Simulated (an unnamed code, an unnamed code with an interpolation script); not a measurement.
## MgH2 (Pbcn): what limits a Wannier interpolation of GW

Wanted: errors and cost of interpolated bands of MgH2 (Pbcn) under coarser or faulty settings.

Main program and level: unnamed code; maximally localised Wannier functions, LDA, plane waves, PAW.

## Step 1: Starting point

It takes space group Pbcn (No. 60, orthorhombic). Conventional cell: a = 4.479 Å, b = 5.393 Å, c = 4.896 Å, α = 90.00°, β = 90.00°, γ = 90.00°. Mg has 6 H at 1.90 to 1.99 Å nearest. Nearest to H lie 3 Mg at 1.90 to 1.99 Å. Farther neighbours are not listed.

The cell and positions are those that the Materials Project relaxed with its own functionals (PBE, PBE+U or r2SCAN), kept fixed. The default PAW set here is soft_2. Its files were made with PBE.

## Step 2: Wannier model on 8×8×8

File input.yaml:

```yaml
crystal:
  lattice:
    - [4.47907187, 0.0, 0.0]
    - [0.0, 5.39262234, 0.0]
    - [0.0, 0.0, 4.89550378]
  atoms:
    - { symbol: Mg, position: [0.5, 0.83152757, 0.75] }
    - { symbol: Mg, position: [0.0, 0.66847243, 0.25] }
    - { symbol: Mg, position: [0.5, 0.16847243, 0.25] }
    - { symbol: Mg, position: [0.0, 0.33152757, 0.75] }
    - { symbol: H, position: [0.72769253, 0.89106872, 0.41981232] }
    - { symbol: H, position: [0.22769253, 0.60893128, 0.58018768] }
    - { symbol: H, position: [0.77230747, 0.60893128, 0.91981232] }
    - { symbol: H, position: [0.27230747, 0.89106872, 0.08018768] }
    - { symbol: H, position: [0.72769253, 0.10893128, 0.91981232] }
    - { symbol: H, position: [0.22769253, 0.39106872, 0.08018768] }
    - { symbol: H, position: [0.77230747, 0.39106872, 0.41981232] }
    - { symbol: H, position: [0.27230747, 0.10893128, 0.58018768] }
kpoints:
  mp_grid: { grid: [4, 4, 4] }
hamiltonian:
  xc: lda
scf:
  occupations: { method: fixed }
  n_extra_bands: 62
output:
  wannier:
    kmesh: [8, 8, 8]
    projections: [{ species: H, l: s, shell: 1 }, { species: Mg, l: s, shell: 3 }]
    minimise: true
    write_hr: true
    seedname: w
    conv_tol: 1.0e-06
    max_iter: 20000
    stability_check: false
    disentanglement:
      window: [-4.91, 14.37]
      frozen_window: [-4.91, 6.11]
      conv_tol: 1.0e-08
```

Run with:

```sh
$ dft run input.yaml --threads 16 --pin off --max-ram 64512MiB --backend cuda --events-out ev --progress --plain --runs-dir out --devices 1 --max-vram 78GiB
```

Numbers of over 12 decimals in the logs are rounded to 6 here.

Log:

```text
scf.n_extra_bands = 62 over 24 filled bands (N_el = 48.0): the run solves 86 bands
GPUs: using 1 of 1 available (devices: 1).
Engine: dft, aarch64-unknown-linux-gnu
Pseudopotentials: kind: paw
Pseudopotential: Mg, paw, valence charge 10, recommended cutoff 420 eV (normal), Mg.paw
Pseudopotential: H, paw, valence charge 1, recommended cutoff 420 eV (normal), H.paw
Functional definition: SPW92
  exchange = slater_x
  correlation = pw_c
[...]
Crystal: 12 atoms, lattice volume = 118.246 Å³
Basis set: ecut = 420 eV, 2297 PW (Γ)
Bands: 86, of which v1, the nominal top of the filled ones, is band 24 counted from 1 (23 counted from 0)
Symmetry: 8 space group operations
Space group: Pbcn (ITA 60), of the structure as read, at distance tolerance 4.9e-5 Å
k-points: 27 of 64
Non-local potential: Mg, projectors of the file, l = 0: 3, l = 1: 2, l = 2: 1
Non-local potential: H, projectors of the file, l = 0: 2, l = 1: 1
PAW form: soft (Blöchl's): semilocal exchange-correlation on the pseudo side does not see the compensation charge
PAW frozen core: Mg, regenerated for the run's functional, and the local potential with it (the file was generated under x = pbe(κ = 0.804, μ = 0.219515), c = pbe(β = 0.066725))
PAW one-centre angular grid: Mg, 110 points (default); XC on 64 Gauss nodes
PAW one-centre angular grid: H, 110 points (default); XC on 64 Gauss nodes
Initial density: superposition of atomic densities (neutral atoms: chi_scale 0, normalization atom), corrected by the library's trained network
Initial wavefunctions: pseudopotential atomic-orbital guess
[...]
Functional: x = slater, c = lda
SCF iter   1: F=—  HF=-7733.932332 eV  |F-HF|=—  |Δ(HF+E_count)|=         —  Δρ=1.25e-2  dr2=1.20e-1  ethr=1.77e-3  ⟨swp⟩=4.3  Hψ=7789  notcnv=0  defer=1573
preconditioner: auto → Resta (q_TF=auto, 2.348 Å⁻¹)  ε∞=1.4  [insulator: Δε(μ)=3.289 eV  Ē_g=22.253 eV  n_scr=28 (ndim 8)  ℏωp=13.7 eV  f_vac=0.000  ε∞_Penn≈1.4]
SCF iter   2: F=—  HF=-7733.882740 eV  |F-HF|=—  |Δ(HF+E_count)|=   4.96e-2  Δρ=4.70e-3  dr2=1.84e-2  ethr=2.51e-4  ⟨swp⟩=1.7  Hψ=2806  notcnv=0  defer=1580
SCF iter   3: F=—  HF=-7733.875282 eV  |F-HF|=—  |Δ(HF+E_count)|=   7.46e-3  Δρ=1.84e-4  dr2=2.27e-5  ethr=3.83e-5  ⟨swp⟩=2.0  Hψ=1142  notcnv=0  defer=1612
SCF iter   4: F=—  HF=-7733.875278 eV  |F-HF|=—  |Δ(HF+E_count)|=   3.61e-6  Δρ=5.84e-5  dr2=1.98e-6  ethr=4.72e-8  ⟨swp⟩=1.3  Hψ=2490  notcnv=0  defer=1506
iter 5 did not close the SCF: its close was put off for the readings that it lacked (scf_convergence_deferred on its scf_iter line)
SCF iter   5: F=-7733.875280 eV  HF=-7733.875280 eV  |F-HF|=6.31e-9  |Δ(HF+E_count)|=   1.30e-6  Δρ=4.05e-6  dr2=6.72e-9  ethr=4.13e-9  ⟨swp⟩=2.1  Hψ=1151  notcnv=0  defer=1506
[...]
the Wannier pass solved 129 of the 512 points of its mesh, and has the states at the others by symmetry: states obtained by the crystal's operations at points that were solved too leave a residual of 2.06e-13 eV (read by the count's bands and the next), within 1.11e-5 eV
SCF converged after 6 iterations
Free energy (F): -7733.875280 eV
Harris-Foulkes:  -7733.875280 eV  (|F-HF|=1.27e-11)
Internal energy: -7733.875280 eV  (E = F + TS)
E sigma→0 (E₀):  -7733.875280 eV
Fermi energy:    2.227129 eV
--- Per-component energies (eV) ---
  E_band       = -1492.090186
  E_kinetic    = 413.857981
[...]
Wannier search: line search 18100 of at most 20000: gauge-dependent spread (as the search counts it) 25.5357081 Å², largest recent change 9.8e-3 Å² against conv_tol 1.0e-6 Å², 0 stops escaped
Wannier search: line search 18200 of at most 20000: gauge-dependent spread (as the search counts it) 25.5724555 Å², largest recent change 9.0e-2 Å² against conv_tol 1.0e-6 Å², 0 stops escaped
Wannier search: line search 18300 of at most 20000: gauge-dependent spread (as the search counts it) 25.4582142 Å², largest recent change 2.2e-3 Å² against conv_tol 1.0e-6 Å², 0 stops escaped
Wannier search: line search 18400 of at most 20000: gauge-dependent spread (as the search counts it) 25.4565850 Å², largest recent change 8.6e-2 Å² against conv_tol 1.0e-6 Å², 0 stops escaped
Wannier search: line search 18500 of at most 20000: gauge-dependent spread (as the search counts it) 25.3612645 Å², largest recent change 1.1e-3 Å² against conv_tol 1.0e-6 Å², 0 stops escaped
Wannier search: line search 18600 of at most 20000: gauge-dependent spread (as the search counts it) 25.3448071 Å², largest recent change 1.6e-3 Å² against conv_tol 1.0e-6 Å², 0 stops escaped
Wannier search: line search 18700 of at most 20000: gauge-dependent spread (as the search counts it) 25.2852080 Å², largest recent change 2.4e-3 Å² against conv_tol 1.0e-6 Å², 0 stops escaped
Wannier search: line search 18800 of at most 20000: gauge-dependent spread (as the search counts it) 25.2685165 Å², largest recent change 4.6e-2 Å² against conv_tol 1.0e-6 Å², 0 stops escaped
[...]
Wannier search: line search 19700 of at most 20000: gauge-dependent spread (as the search counts it) 25.0564533 Å², largest recent change 1.7e-1 Å² against conv_tol 1.0e-6 Å², 0 stops escaped
Wannier search: line search 19800 of at most 20000: gauge-dependent spread (as the search counts it) 24.8770545 Å², largest recent change 6.6e-4 Å² against conv_tol 1.0e-6 Å², 0 stops escaped
Wannier search: line search 19900 of at most 20000: gauge-dependent spread (as the search counts it) 24.8922999 Å², largest recent change 2.0e-2 Å² against conv_tol 1.0e-6 Å², 0 stops escaped
Wannier search: line search 20000 of at most 20000: gauge-dependent spread (as the search counts it) 24.8210317 Å², largest recent change 6.6e-3 Å² against conv_tol 1.0e-6 Å², 0 stops escaped
WARN: one of the run's output files is refused, and neither it nor the files that depend on it are written in full: <dir> MLWF gauge products (tight-binding model / AHC scan) refused: spread minimisation did not converge (20000 line searches; its last line searches changed the spread by 6.6e-3 Å² at most; a function's overlap with itself at a neighbouring mesh point has come to 6.2e-3, and at nought its phase, which  [...]
```

It took 69 s on 1 × NVIDIA GB200 (shared by 2 runs) with 16 threads of Arm Neoverse V2, shared host; peak memory 1.4 GiB.

The run stopped after its SCF cycle had converged; no result of it is taken.

## Step 3: Wannier model on 8×8×8

Localised functions give a small Hamiltonian that interpolates between mesh points at no cost.

input.yaml, as its differences from that of step 2:

```diff
@@ -36,3 +36,3 @@
     disentanglement:
-      window: [-4.91, 14.37]
+      window: [-4.91, 18.51]
       frozen_window: [-4.91, 6.11]
```

Log:

```text
[...]
GPUs: using 1 of 1 available (devices: 1).
[...]
device memory: the entry about to start is reckoned to put 3.1 GiB on a device that reports 160.5 GiB free (of which the cap on the GPU budget leaves the run 78.0 GiB)
GPU FFT provider: cuFFT
GPU libraries: cuBLAS 13.8.1, cuFFT 12.4.0, cuSOLVER 12.3.2
GPU matrix products: emulated (plane waves: as basis.precision tells), large ones in fixed point in workspaces of 1.00 GiB
Crystal: 12 atoms, lattice volume = 118.246 Å³
Basis set: ecut = 420 eV, 2297 PW (Γ)
Bands: 86, of which v1, the nominal top of the filled ones, is band 24 counted from 1 (23 counted from 0)
Symmetry: 8 space group operations
[...]
k-points: 27 of 64
[...]
GPU buffer pool allocated for 43200 grid points (all kernels)
GPU transforms: local potential and band sums: pruned to the plane-wave sphere, on 30×40×36
[...]
SCF iter   1: F=—  HF=-7733.932332 eV  |F-HF|=—  |Δ(HF+E_count)|=         —  Δρ=1.25e-2  dr2=1.20e-1  ethr=1.77e-3  ⟨swp⟩=4.3  Hψ=7789  notcnv=0  defer=1573
[...]
SCF iter   6: F=-7733.875280 eV  HF=-7733.875280 eV  |F-HF|=1.27e-11  |Δ(HF+E_count)|=   2.81e-9  Δρ=2.20e-7  dr2=4.95e-11  ethr=1.40e-11  ⟨swp⟩=8.9  Hψ=14822  notcnv=0
SCF 1 converged in 6 iterations: F = -7733.875280 eV  dr2 = 4.95e-11
[...]
NSCF: frozen V_eff on 27 k-points, pencils in batches of 32, up to order 344
[...]
SCF converged after 6 iterations
Free energy (F): -7733.875280 eV
[...]
Internal energy: -7733.875280 eV  (E = F + TS)
E sigma→0 (E₀):  -7733.875280 eV
Fermi energy:    2.227129 eV
[...]
--- Band table (eV; the first three rows and the last of 27) ---
  k-point 0: bands = [... 20 lower, 0.2642, 1.2525, 1.9790, 2.2271, 5.6405, 6.4223, 7.8087, 8.4515, ... 58 higher]
  k-point 1: bands = [... 20 lower, 0.5226, 1.6239, 1.7428, 1.9916, 6.0215, 7.0388, 7.0545, 7.2481, ... 58 higher]
  k-point 2: bands = [... 20 lower, 1.2022, 1.2022, 1.4769, 1.4769, 6.8119, 6.8119, 7.1570, 7.1570, ... 58 higher]
  k-point 26: bands = [... 20 lower, -0.2755, -0.2755, -0.2755, -0.2755, 9.0123, 9.0123, 9.0123, 9.0123, ... 58 higher]
[...]
```

It took 11 s on 1 × NVIDIA GB200 (shared by 2 runs) with 16 threads; peak memory 1.5 GiB.

This step gave:

- gauge-invariant spread: 23.63 Å²
- diagonal spread: 0.01497 Å²
- off-diagonal spread: 0.8240 Å²
- total spread: 24.47 Å²
- least projectability: 0.05505
- localisation steps: 95
- disentanglement steps: 2135
- r.m.s. interpolation error: 0.005441 eV
- r.m.s. error near the gap: 0.007322 eV

Near the gap the model misses directly solved bands by 7.3 meV r.m.s. and by 110 meV at most in the window tested. This tests the starting bands, not the corrections carried with them.

Frozen up to 3.88 eV; above it the model need not follow the bands. The electronic bands at the labelled points (eV, zero at the valence-band top):

```
    point  band 21  band 22  band 23  band 24  band 25  band 26  band 27  band 28
        Γ    -1.96    -0.97    -0.25     0.00     3.41     4.82     7.70     9.87
  halfway    -1.95    -1.08    -0.51    -0.46     3.45     5.98     7.22     7.95
        X    -1.60    -1.60    -1.16    -1.16     3.56     3.56     8.01     8.01
  halfway    -1.45    -1.45    -0.57    -0.57     4.11     4.11     8.10     8.10
        S    -1.15    -1.15    -0.68    -0.68     4.74     4.74     8.22     8.22
  halfway    -1.49    -1.49    -0.55    -0.55     5.59     5.59     7.37     7.37
        Y    -1.13    -1.13    -0.56    -0.56     4.80     4.80     8.04     8.04
  halfway    -1.05    -0.82    -0.80    -0.36     3.68     5.15     7.37     9.33
        Γ    -1.96    -0.97    -0.25     0.00     3.41     4.82     7.70     9.87
  halfway    -1.70    -0.60    -0.48    -0.24     3.79     6.13     8.09     8.14
        Z    -1.02    -1.02    -0.75    -0.75     5.31     5.31     8.02     8.02
  halfway    -1.67    -1.67    -0.75    -0.75     5.54     5.54     7.01     7.01
        U    -1.17    -1.17    -1.17    -1.17     5.52     5.52     5.52     5.52
  halfway    -1.78    -1.78    -1.78    -1.78     6.82     6.82     6.82     6.82
        R    -2.50    -2.50    -2.50    -2.50     7.62     7.62     7.62     7.62
  halfway    -1.35    -1.35    -1.30    -1.30     6.32     6.32     8.28     8.28
        T    -0.42    -0.42    -0.42    -0.42     6.80     6.80     6.80     6.80
  halfway    -0.84    -0.84    -0.27    -0.27     5.80     5.80     7.71     7.71
        Z    -1.02    -1.02    -0.75    -0.75     5.31     5.31     8.02     8.02
jump to X    -1.60    -1.60    -1.16    -1.16     3.56     3.56     8.01     8.01
  halfway    -1.45    -1.45    -1.10    -1.10     5.01     5.01     7.30     7.30
        U    -1.17    -1.17    -1.17    -1.17     5.52     5.52     5.52     5.52
jump to Y    -1.13    -1.13    -0.56    -0.56     4.80     4.80     8.04     8.04
  halfway    -0.92    -0.92    -0.13    -0.13     5.44     5.44     7.79     7.79
        T    -0.42    -0.42    -0.42    -0.42     6.80     6.80     6.80     6.80
jump to S    -1.15    -1.15    -0.68    -0.68     4.74     4.74     8.22     8.22
```

The same for Kohn-Sham, solved directly:

```csv
point,band 21,band 22,band 23,band 24,band 25,band 26,band 27,band 28
Γ,-1.96,-0.97,-0.25,0.00,3.41,4.20,5.58,6.22
X,-1.60,-1.60,-1.16,-1.16,3.56,3.56,5.36,5.36
S,-1.15,-1.15,-0.68,-0.68,4.67,4.67,4.80,4.80
Y,-1.13,-1.13,-0.56,-0.56,4.35,4.35,5.07,5.07
Γ,-1.96,-0.97,-0.25,0.00,3.41,4.20,5.58,6.22
Z,-1.02,-1.02,-0.75,-0.75,4.58,4.58,4.93,4.93
U,-1.17,-1.17,-1.17,-1.17,3.96,3.96,3.96,3.96
R,-2.50,-2.50,-2.50,-2.50,6.79,6.79,6.79,6.79
T,-0.42,-0.42,-0.42,-0.42,5.69,5.69,5.69,5.69
Z,-1.02,-1.02,-0.75,-0.75,4.58,4.58,4.93,4.93
X,-1.60,-1.60,-1.16,-1.16,3.56,3.56,5.36,5.36
U,-1.17,-1.17,-1.17,-1.17,3.96,3.96,3.96,3.96
Y,-1.13,-1.13,-0.56,-0.56,4.35,4.35,5.07,5.07
T,-0.42,-0.42,-0.42,-0.42,5.69,5.69,5.69,5.69
```

## Step 4: Wannier model on 4×4×4

input.yaml, as its differences from that of step 3:

```diff
@@ -27,3 +27,3 @@
   wannier:
-    kmesh: [8, 8, 8]
+    kmesh: [4, 4, 4]
     projections: [{ species: H, l: s, shell: 1 }, { species: Mg, l: s, shell: 3 }]
```

Log:

```text
[...]
GPUs: using 1 of 1 available (devices: 1).
[...]
GPU FFT provider: cuFFT
GPU libraries: cuBLAS 13.8.1, cuFFT 12.4.0, cuSOLVER 12.3.2
[...]
Crystal: 12 atoms, lattice volume = 118.246 Å³
Basis set: ecut = 420 eV, 2297 PW (Γ)
Bands: 86, of which v1, the nominal top of the filled ones, is band 24 counted from 1 (23 counted from 0)
Symmetry: 8 space group operations
[...]
k-points: 27 of 64
[...]
GPU buffer pool allocated for 43200 grid points (all kernels)
[...]
SCF iter   1: F=—  HF=-7733.932332 eV  |F-HF|=—  |Δ(HF+E_count)|=         —  Δρ=1.25e-2  dr2=1.20e-1  ethr=1.77e-3  ⟨swp⟩=4.3  Hψ=7789  notcnv=0  defer=1573
[...]
SCF iter   6: F=-7733.875280 eV  HF=-7733.875280 eV  |F-HF|=1.27e-11  |Δ(HF+E_count)|=   2.81e-9  Δρ=2.20e-7  dr2=4.95e-11  ethr=1.40e-11  ⟨swp⟩=8.9  Hψ=14822  notcnv=0
SCF 1 converged in 6 iterations: F = -7733.875280 eV  dr2 = 4.95e-11
[...]
SCF converged after 6 iterations
Free energy (F): -7733.875280 eV
[...]
Internal energy: -7733.875280 eV  (E = F + TS)
E sigma→0 (E₀):  -7733.875280 eV
Fermi energy:    2.227129 eV
[...]
--- Band table (eV; the first three rows and the last of 27) ---
  k-point 0: bands = [... 20 lower, 0.2642, 1.2525, 1.9790, 2.2271, 5.6405, 6.4223, 7.8087, 8.4515, ... 58 higher]
  k-point 1: bands = [... 20 lower, 0.5226, 1.6239, 1.7428, 1.9916, 6.0215, 7.0388, 7.0545, 7.2481, ... 58 higher]
  k-point 2: bands = [... 20 lower, 1.2022, 1.2022, 1.4769, 1.4769, 6.8119, 6.8119, 7.1570, 7.1570, ... 58 higher]
  k-point 26: bands = [... 20 lower, -0.2755, -0.2755, -0.2755, -0.2755, 9.0123, 9.0123, 9.0123, 9.0123, ... 58 higher]
[...]
```

Run time: 2.4 s. Hardware: 1 × NVIDIA GB200 (shared by 2 runs) with 16 threads; peak memory 1.1 GiB.

This step gave:

* gauge-invariant spread: 19.48 Å²
* diagonal spread: 0.01218 Å²
* off-diagonal spread: 0.5999 Å²
* total spread: 20.09 Å²
* least projectability: 0.05168
* localisation steps: 35
* disentanglement steps: 439
* r.m.s. interpolation error: 0.02024 eV
* r.m.s. error near the gap: 0.02793 eV

Near the gap the model misses directly solved bands by 27.9 meV r.m.s. and by 348 meV at most in the window tested. This tests the starting bands, not the corrections carried with them.

Frozen up to 3.88 eV; above it the model need not follow the bands. Electronic bands along the path, in eV, zero at the valence-band top; v1 is the highest filled band, c1 the lowest empty one:

```csv
point,v4,v3,v2,v1,c1,c2,c3,c4
Γ,-1.96,-0.97,-0.25,0.00,3.41,4.76,7.76,9.83
halfway,-1.95,-1.08,-0.51,-0.46,3.45,5.87,7.65,8.55
X,-1.60,-1.60,-1.16,-1.16,3.56,3.56,8.52,8.52
halfway,-1.45,-1.45,-0.57,-0.57,4.29,4.29,8.53,8.53
S,-1.15,-1.15,-0.68,-0.68,4.78,4.78,8.58,8.58
halfway,-1.49,-1.49,-0.55,-0.55,5.54,5.54,7.55,7.55
Y,-1.13,-1.13,-0.56,-0.56,4.81,4.81,7.91,7.91
halfway,-1.05,-0.82,-0.80,-0.36,3.68,5.04,7.26,9.28
Γ,-1.96,-0.97,-0.25,0.00,3.41,4.76,7.76,9.83
halfway,-1.70,-0.60,-0.48,-0.24,3.79,6.24,8.14,8.21
Z,-1.02,-1.02,-0.75,-0.75,5.20,5.20,8.09,8.09
halfway,-1.67,-1.67,-0.75,-0.75,6.15,6.15,8.28,8.28
U,-1.17,-1.17,-1.17,-1.17,7.52,7.52,7.52,7.52
halfway,-1.78,-1.78,-1.78,-1.78,7.84,7.84,7.84,7.84
R,-2.50,-2.50,-2.50,-2.50,8.11,8.11,8.11,8.11
halfway,-1.35,-1.35,-1.30,-1.30,6.47,6.47,8.45,8.45
T,-0.42,-0.42,-0.42,-0.42,6.86,6.86,6.86,6.86
halfway,-0.84,-0.84,-0.27,-0.27,5.80,5.80,7.78,7.78
Z,-1.02,-1.02,-0.75,-0.75,5.20,5.20,8.09,8.09
jump to X,-1.60,-1.60,-1.16,-1.16,3.56,3.56,8.52,8.52
halfway,-1.45,-1.45,-1.10,-1.10,5.75,5.75,8.36,8.36
U,-1.17,-1.17,-1.17,-1.17,7.52,7.52,7.52,7.52
jump to Y,-1.13,-1.13,-0.56,-0.56,4.81,4.81,7.91,7.91
halfway,-0.92,-0.92,-0.13,-0.13,5.50,5.50,7.86,7.86
T,-0.42,-0.42,-0.42,-0.42,6.86,6.86,6.86,6.86
jump to S,-1.15,-1.15,-0.68,-0.68,4.78,4.78,8.58,8.58
```

The same for Kohn-Sham, solved directly:

```csv
point,v4,v3,v2,v1,c1,c2,c3,c4
Γ,-1.96,-0.97,-0.25,0.00,3.41,4.20,5.58,6.22
X,-1.60,-1.60,-1.16,-1.16,3.56,3.56,5.36,5.36
S,-1.15,-1.15,-0.68,-0.68,4.67,4.67,4.80,4.80
Y,-1.13,-1.13,-0.56,-0.56,4.35,4.35,5.07,5.07
Γ,-1.96,-0.97,-0.25,0.00,3.41,4.20,5.58,6.22
Z,-1.02,-1.02,-0.75,-0.75,4.58,4.58,4.93,4.93
U,-1.17,-1.17,-1.17,-1.17,3.96,3.96,3.96,3.96
R,-2.50,-2.50,-2.50,-2.50,6.79,6.79,6.79,6.79
T,-0.42,-0.42,-0.42,-0.42,5.69,5.69,5.69,5.69
Z,-1.02,-1.02,-0.75,-0.75,4.58,4.58,4.93,4.93
X,-1.60,-1.60,-1.16,-1.16,3.56,3.56,5.36,5.36
U,-1.17,-1.17,-1.17,-1.17,3.96,3.96,3.96,3.96
Y,-1.13,-1.13,-0.56,-0.56,4.35,4.35,5.07,5.07
T,-0.42,-0.42,-0.42,-0.42,5.69,5.69,5.69,5.69
```

## Step 5: A faulty Wannier input

input.yaml, as its differences from that of step 4:

```diff
@@ -33,3 +33,3 @@
     conv_tol: 1.0e-06
-    max_iter: 20000
+    max_iter: 3
     stability_check: false
```

Log:

```text
Error: invalid value for `output.wannier.max_iter`: must be ≥ 5; got 3
```

Elapsed: 0.08 s, on 16 threads; peak memory 0.035 GiB.

The input was rejected at the start.

The program's message: “Error: invalid value for `output.wannier.max_iter`: must be ≥ 5; got 3”

The fault put into this input: too few iterations.

[end of part 1 of 2]

[Paths, hosts, dates, memory and timing lines, banners, echoed tables and standing remarks are left out of the program output.]

[Logs are printed without paths, hosts, clocks, repeated set-up lines and the standing remarks that a program may print on its own settings, such as how far it seeks lower states.]

[Runs of the session that timed out or met a known fault of the program may be left out.]

[Hosts, paths, dates, database ids (printed as entryN), source tags and the programs' standing remarks are cut or masked in the printed files.]
